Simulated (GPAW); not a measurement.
# How the Hubbard U moves the magnetism of MnCl2 monolayer, part 2 of 2

How far do the magnetic results of MnCl2 monolayer hang on the Hubbard U?

GPAW 26.7.0; PBE with several values of U; plane waves with GPAW's PAW setups, scalar-relativistic.

So far, largest spin moment in the augmentation sphere (μB): step 2 (rung 1 (no U), start ferro +) 4.37; step 4 (rung 2 (U = 1.5 eV on Mn d), start ferro +) 4.44; step 5 (rung 2 (U = 1.5 eV on Mn d), start antiferro q=(0,1/2,0) +-) 4.43; step 6 (rung 3 (U = 3 eV on Mn d), start ferro +) 4.50; step 7 (rung 3 (U = 3 eV on Mn d), start antiferro q=(0,1/2,0) +-) 4.49.

## Step 8: Rung 4 (U = 4.5 eV on Mn d), start ferro +

Level of this step: PBE with U = 4.5 eV on Mn d; plane waves with GPAW's PAW setups, scalar-relativistic (GPAW).

The input, order1.py:

```python
import json
import numpy as np
from ase import Atoms
from ase.parallel import paropen, parprint
from gpaw import GPAW

atoms = Atoms(['Mn', 'Cl', 'Cl'],
    cell=[[3.686, 0.0, 0.0],
         [-1.843, 3.19217, 0.0],
         [0.0, 0.0, 17.911667]],
    scaled_positions=[[0.0, 0.0, 0.5],
         [0.666667, 0.333333, 0.581278],
         [0.333333, 0.666667, 0.418722]],
    pbc=True,
    magmoms=[4.5, 0.0, 0.0])
atoms.calc = GPAW(mode={'name': 'pw', 'ecut': 550},
    xc='PBE',
    kpts={'size': (6, 6, 1), 'gamma': True},
    occupations={'name': 'fermi-dirac', 'width': 0.05},
    convergence={'density': 1e-05, 'energy': 1e-05},
    maxiter=200,
    setups={'Mn': ':d,4.5'},
    symmetry={'tolerance': 1e-4},
    txt='order1.txt')
e = atoms.get_potential_energy(force_consistent=True)
res = {'free_energy': e, 'energy_sigma0': atoms.get_potential_energy(), 'fermi_energy': atoms.calc.get_fermi_level()}
res['moments'] = atoms.get_magnetic_moments().tolist()
res['total'] = atoms.get_magnetic_moment()
parprint('site moments (muB):', np.round(res['moments'], 3))
parprint(f"total moment: {res['total']:.3f} muB")
parprint(f'free energy: {e:.6f} eV')
atoms.calc.write('order1.gpw')
with paropen('results.json', 'w') as f:
    json.dump(res, f)
```

Run with:

```sh
$ OMP_NUM_THREADS=1 mpirun -n 2 gpaw python order1.py > order1.log
```

Numbers of over 12 decimals in the logs are rounded to 6 here.

Output:

```text
site moments (muB): [4.546 0.037 0.037]
total moment: 5.000 muB
free energy: -16.277787 eV

--- order1.txt ---
Input parameters:
  mode=PW(ecut=550),
  convergence={'density': 1e-05, 'energy': 1e-05},
  kpts=MonkhorstPack(size=(6, 6, 1), gamma=True),
  maxiter=200,
  occupations=Occupations(name='fermi-dirac', width=0.05),
  setups={'Mn': ':d,4.5'},
  symmetry=Symmetry(tolerance=0.0001),
  xc=XC(name='PBE')

[...]
|         18 |         1.751 |     0.000 |         2.171 |     0.000 |
|         19 |         2.743 |     0.000 |         2.860 |     0.000 |
|         20 |         2.808 |     0.000 |         2.934 |     0.000 |

Gap: 4.369 eV
Transition (v -> c):
  (s=0, k=0, n=16, [0.00, 0.00, 0.00]) -> (s=1, k=6, n=12, [0.50, 0.50, 0.00])
Direct/indirect transitions are different
Direct gap: 4.502 eV
Transition at: (s=0->1, k=6, n=16, [0.50, 0.50, 0.00])

[key lines of the parts left out:]
Free energy:     -16.277787
Converged in 19 steps
dipole moment: (-4.005591, -6.937888, 0.000019)  # |e|*Ang
Fermi level: -2.420
```

It took 46 s on 2 MPI ranks of Arm Neoverse N1, shared host; peak memory 0.54 GiB; 92 s of CPU time.

Numbers from this step:

```yaml
magnetization: 5 μB
final_state: ferromagnetic
largest_moment: 4.546 μB
```

The largest moment moves by +0.05 μB from rung 3, at 0.98 times its CPU time.

## Step 9: Rung 4 (U = 4.5 eV on Mn d), start antiferro q=(0,1/2,0) +-

The input, order2.py:

```python
import json
import numpy as np
from ase import Atoms
from ase.parallel import paropen, parprint
from gpaw import GPAW

atoms = Atoms(['Mn', 'Mn', 'Cl', 'Cl', 'Cl', 'Cl'],
    cell=[[3.686, 0.0, 0.0],
         [-3.686, 6.38434, 0.0],
         [0.0, 0.0, 17.911667]],
    scaled_positions=[[0.0, 0.0, 0.5],
         [0.0, 0.5, 0.5],
         [0.666667, 0.1666665, 0.581278],
         [0.666667, 0.6666665, 0.581278],
         [0.333333, 0.3333335, 0.418722],
         [0.333333, 0.8333335, 0.418722]],
    pbc=True,
    magmoms=[4.5, -4.5, 0.0, 0.0, 0.0, 0.0])
atoms.calc = GPAW(mode={'name': 'pw', 'ecut': 550},
    xc='PBE',
    kpts={'size': (6, 3, 1), 'gamma': True},
    occupations={'name': 'fermi-dirac', 'width': 0.05},
    convergence={'density': 1e-05, 'energy': 1e-05},
    maxiter=200,
    setups={'Mn': ':d,4.5'},
    symmetry={'tolerance': 1e-4},
    txt='order2.txt')
e = atoms.get_potential_energy(force_consistent=True)
res = {'free_energy': e, 'energy_sigma0': atoms.get_potential_energy(), 'fermi_energy': atoms.calc.get_fermi_level()}
res['moments'] = atoms.get_magnetic_moments().tolist()
res['total'] = atoms.get_magnetic_moment()
parprint('site moments (muB):', np.round(res['moments'], 3))
parprint(f"total moment: {res['total']:.3f} muB")
parprint(f'free energy: {e:.6f} eV')
atoms.calc.write('order2.gpw')
with paropen('results.json', 'w') as f:
    json.dump(res, f)
```

Run with:

```sh
$ OMP_NUM_THREADS=1 mpirun -n 2 gpaw python order2.py > order2.log
```

Output:

```text
site moments (muB): [ 4.54  -4.54   0.012 -0.012 -0.012  0.012]
total moment: -0.000 muB
free energy: -32.558648 eV

--- order2.txt ---
Input parameters:
  mode=PW(ecut=550),
  convergence={'density': 1e-05, 'energy': 1e-05},
  kpts=MonkhorstPack(size=(6, 3, 1), gamma=True),
  maxiter=200,
  occupations=Occupations(name='fermi-dirac', width=0.05),
  setups={'Mn': ':d,4.5'},
  symmetry=Symmetry(tolerance=0.0001),
[...]
|         36 |         1.971 |     0.000 |         1.971 |     0.000 |
|        ... |               |           |               |           |
|         38 |         2.865 |     0.000 |         2.865 |     0.000 |

Gap: 4.774 eV
Transition (v -> c):
  (s=1, k=1, n=28, [0.00, 0.33, 0.00]) -> (s=0, k=0, n=29, [0.00, 0.00, 0.00])
Direct/indirect transitions are different
Direct gap: 4.793 eV
Transition at: (s=1->0, k=0, n=28, [0.00, 0.00, 0.00])

[key lines of the parts left out:]
Free energy:     -32.558648
Converged in 25 steps
dipole moment: (-8.011642, -13.876557, 0.000042)  # |e|*Ang
Fermi level: -2.416
```

Run time: 5.2 min. Hardware: 2 MPI ranks; peak memory 0.94 GiB.

Read from the output:

| Item | Value |
| --- | --- |
| magnetization | 0 μB |
| final state | antiferromagnetic |
| largest moment | 4.540 μB |

This start lies -1.5 meV a seeded atom from the first, a change of +2.2 meV since rung 3; its largest moment is 4.54 μB.

## Step 10: Rung 5 (U = 6 eV on Mn d), start ferro +

order1.py is the script of step 8 with these lines changed:

```diff
@@ -21,3 +21,3 @@
     maxiter=200,
-    setups={'Mn': ':d,4.5'},
+    setups={'Mn': ':d,6.0'},
     symmetry={'tolerance': 1e-4},
```

Run with:

```sh
$ OMP_NUM_THREADS=1 mpirun -n 2 gpaw python order1.py > order1.log
```

Output:

```text
site moments (muB): [4.587 0.029 0.029]
total moment: 5.000 muB
free energy: -16.306458 eV

--- order1.txt ---
Input parameters:
  mode=PW(ecut=550),
  convergence={'density': 1e-05, 'energy': 1e-05},
  kpts=MonkhorstPack(size=(6, 6, 1), gamma=True),
  maxiter=200,
  occupations=Occupations(name='fermi-dirac', width=0.05),
  setups={'Mn': ':d,6.0'},
  symmetry=Symmetry(tolerance=0.0001),
  xc=XC(name='PBE')

[...]
|         17 |         0.134 |     0.000 |         2.198 |     0.000 |
|         18 |         1.755 |     0.000 |         2.199 |     0.000 |
|         19 |         2.749 |     0.000 |         2.878 |     0.000 |
|         20 |         2.814 |     0.000 |         2.931 |     0.000 |

Gap: 4.685 eV
Transition (v -> c):
  (s=0, k=0, n=16, [0.00, 0.00, 0.00]) -> (s=0, k=0, n=17, [0.00, 0.00, 0.00])
No difference between direct/indirect transitions

[key lines of the parts left out:]
Free energy:     -16.306458
Converged in 19 steps
dipole moment: (-3.996062, -6.921384, 0.000019)  # |e|*Ang
Fermi level: -2.336
```

Run time: 45 s. Hardware: 2 MPI ranks; peak memory 0.54 GiB; 91 s of CPU time.

Numbers from this step:

| Quantity | Value |
| --- | --- |
| magnetization | 5 μB |
| final state | ferromagnetic |
| largest moment | 4.587 μB |

The largest moment moves by +0.04 μB from rung 4, at 0.99 times its CPU time.

## Step 11: Rung 5 (U = 6 eV on Mn d), start antiferro q=(0,1/2,0) +-

order2.py is the script of step 9 with these lines changed:

```diff
@@ -24,3 +24,3 @@
     maxiter=200,
-    setups={'Mn': ':d,4.5'},
+    setups={'Mn': ':d,6.0'},
     symmetry={'tolerance': 1e-4},
```

Run with:

```sh
$ OMP_NUM_THREADS=1 mpirun -n 2 gpaw python order2.py > order2.log
```

Output:

```text
site moments (muB): [ 4.583 -4.583  0.009 -0.009 -0.009  0.009]
total moment: 0.000 muB
free energy: -32.613371 eV

--- order2.txt ---
Input parameters:
  mode=PW(ecut=550),
  convergence={'density': 1e-05, 'energy': 1e-05},
  kpts=MonkhorstPack(size=(6, 3, 1), gamma=True),
  maxiter=200,
  occupations=Occupations(name='fermi-dirac', width=0.05),
  setups={'Mn': ':d,6.0'},
  symmetry=Symmetry(tolerance=0.0001),
[...]
|         35 |         2.290 |     0.000 |         2.290 |     0.000 |
|         36 |         2.462 |     0.000 |         2.462 |     0.000 |
|        ... |               |           |               |           |
|         38 |         2.867 |     0.000 |         2.867 |     0.000 |

Gap: 4.967 eV
Transition (v -> c):
  (s=0, k=1, n=28, [0.00, 0.33, 0.00]) -> (s=1, k=0, n=29, [0.00, 0.00, 0.00])
Direct/indirect transitions are different
Direct gap: 5.001 eV
Transition at: (s=1, k=0, n=28, [0.00, 0.00, 0.00])

[key lines of the parts left out:]
Free energy:     -32.613371
Converged in 24 steps
dipole moment: (-7.992391, -13.843215, 0.000042)  # |e|*Ang
Fermi level: -2.278
```

Run time: 5 min. Hardware: 2 MPI ranks; peak memory 0.94 GiB.

This step gave:

| Item | Value |
| --- | --- |
| magnetization | 0 μB |
| final state | antiferromagnetic |
| largest moment | 4.583 μB |

This start lies -0.2 meV a seeded atom from the first, a change of +1.3 meV since rung 4; its largest moment is 4.58 μB.

## Step 12: Rung 6 (U = 7.5 eV on Mn d), start ferro +

order1.py is the script of step 10 with these lines changed:

```diff
@@ -21,3 +21,3 @@
     maxiter=200,
-    setups={'Mn': ':d,6.0'},
+    setups={'Mn': ':d,7.5'},
     symmetry={'tolerance': 1e-4},
```

Run with:

```sh
$ OMP_NUM_THREADS=1 mpirun -n 2 gpaw python order1.py > order1.log
```

Output:

```text
site moments (muB): [4.622 0.023 0.023]
total moment: 5.000 muB
free energy: -16.366826 eV

--- order1.txt ---
Input parameters:
  mode=PW(ecut=550),
  convergence={'density': 1e-05, 'energy': 1e-05},
  kpts=MonkhorstPack(size=(6, 6, 1), gamma=True),
  maxiter=200,
  occupations=Occupations(name='fermi-dirac', width=0.05),
  setups={'Mn': ':d,7.5'},
  symmetry=Symmetry(tolerance=0.0001),
  xc=XC(name='PBE')

[...]
|         17 |         0.141 |     0.000 |         2.859 |     0.000 |
|         18 |         1.760 |     0.000 |         2.859 |     0.000 |
|         19 |         2.754 |     0.000 |         2.911 |     0.000 |
|         20 |         2.819 |     0.000 |         2.929 |     0.000 |

Gap: 4.822 eV
Transition (v -> c):
  (s=0, k=0, n=16, [0.00, 0.00, 0.00]) -> (s=0, k=0, n=17, [0.00, 0.00, 0.00])
No difference between direct/indirect transitions

[key lines of the parts left out:]
Free energy:     -16.366826
Converged in 19 steps
dipole moment: (-3.986358, -6.904575, 0.000019)  # |e|*Ang
Fermi level: -2.403
```

The job ended after 45 s (2 MPI ranks; peak memory 0.54 GiB; 90 s of CPU time).

Numbers from this step:

- magnetization: 5 μB
- final state: ferromagnetic
- largest moment: 4.622 μB

The largest moment moves by +0.03 μB from rung 5, at 0.99 times its CPU time.

## Step 13: Rung 6 (U = 7.5 eV on Mn d), start antiferro q=(0,1/2,0) +-

order2.py is the script of step 11 with these lines changed:

```diff
@@ -24,3 +24,3 @@
     maxiter=200,
-    setups={'Mn': ':d,6.0'},
+    setups={'Mn': ':d,7.5'},
     symmetry={'tolerance': 1e-4},
```

Run with:

```sh
$ OMP_NUM_THREADS=1 mpirun -n 2 gpaw python order2.py > order2.log
```

Output:

```text
site moments (muB): [ 4.618 -4.618  0.007 -0.007 -0.007  0.007]
total moment: -0.000 muB
free energy: -32.732538 eV

--- order2.txt ---
Input parameters:
  mode=PW(ecut=550),
  convergence={'density': 1e-05, 'energy': 1e-05},
  kpts=MonkhorstPack(size=(6, 3, 1), gamma=True),
  maxiter=200,
  occupations=Occupations(name='fermi-dirac', width=0.05),
  setups={'Mn': ':d,7.5'},
  symmetry=Symmetry(tolerance=0.0001),
[...]
|         35 |         2.602 |     0.000 |         2.602 |     0.000 |
|         36 |         2.869 |     0.000 |         2.869 |     0.000 |
|        ... |               |           |               |           |
|         38 |         3.134 |     0.000 |         3.131 |     0.000 |

Gap: 5.103 eV
Transition (v -> c):
  (s=1, k=1, n=28, [0.00, 0.33, 0.00]) -> (s=1, k=0, n=29, [0.00, 0.00, 0.00])
Direct/indirect transitions are different
Direct gap: 5.145 eV
Transition at: (s=1, k=0, n=28, [0.00, 0.00, 0.00])

[key lines of the parts left out:]
Free energy:     -32.732538
Converged in 24 steps
dipole moment: (-7.972846, -13.809361, 0.000042)  # |e|*Ang
Fermi level: -2.325
```

Elapsed: 5 min, on 2 MPI ranks; peak memory 0.94 GiB; 10 min of CPU time.

Numbers from this step:

```
magnetization  : 0 μB
final state    : antiferromagnetic
largest moment : 4.618 μB
```

This start lies +0.6 meV a seeded atom from the first, a change of +0.8 meV since rung 5; its largest moment is 4.62 μB.

## Step 14: Side by side

Ladder, by row:

```
rung           U  state from the first start  state from the second start  second less first (meV a seeded atom)  moment, first (μB)  moment, second (μB)  CPU time (s)
   1        none               ferromagnetic            antiferromagnetic                                 -15.99               4.367                4.348         709.7
   2  Mn: d, 1.5               ferromagnetic            antiferromagnetic                                 -7.823               4.438                4.427         704.6
   3  Mn: d, 3.0               ferromagnetic            antiferromagnetic                                 -3.775               4.497                 4.49         700.6
   4  Mn: d, 4.5               ferromagnetic            antiferromagnetic                                 -1.537               4.546                 4.54         712.1
   5  Mn: d, 6.0               ferromagnetic            antiferromagnetic                                -0.2278               4.587                4.583         694.5
   6  Mn: d, 7.5               ferromagnetic            antiferromagnetic                                 0.5572               4.622                4.618         689.9
```

## Step 15: Results

```json
{"range of the moment in the table, first start": "4.37 to 4.62 μB", "range of CPU time": "11 min to 12 min", "range of the energy difference": "-16.0 to 0.557 meV a seeded atom"}
```

What this shows: From the smallest U to the largest the moment goes from 4.37 to 4.62 μB and the energy difference from -16.0 to 0.557 meV a seeded atom. The sign of the difference changes along the ladder, so the order that comes out lowest hangs on the rung. The other start's moment moves more, from 4.3 to 4.62 μB.

[Logs and program files are shortened in this print: banners, set-up blocks, solver, clock and traceback lines can be left out without a mark of their own.]

[Logs are printed without paths, hosts, clocks, repeated set-up lines and the standing remarks that a program may print on its own settings, such as how far it seeks lower states.]

[Hosts, paths, dates, database ids (printed as entryN), source tags and the programs' standing remarks are cut or masked in the printed files.]

[Where a cell is said to come from a database of computed structures, the database is the Materials Project.]
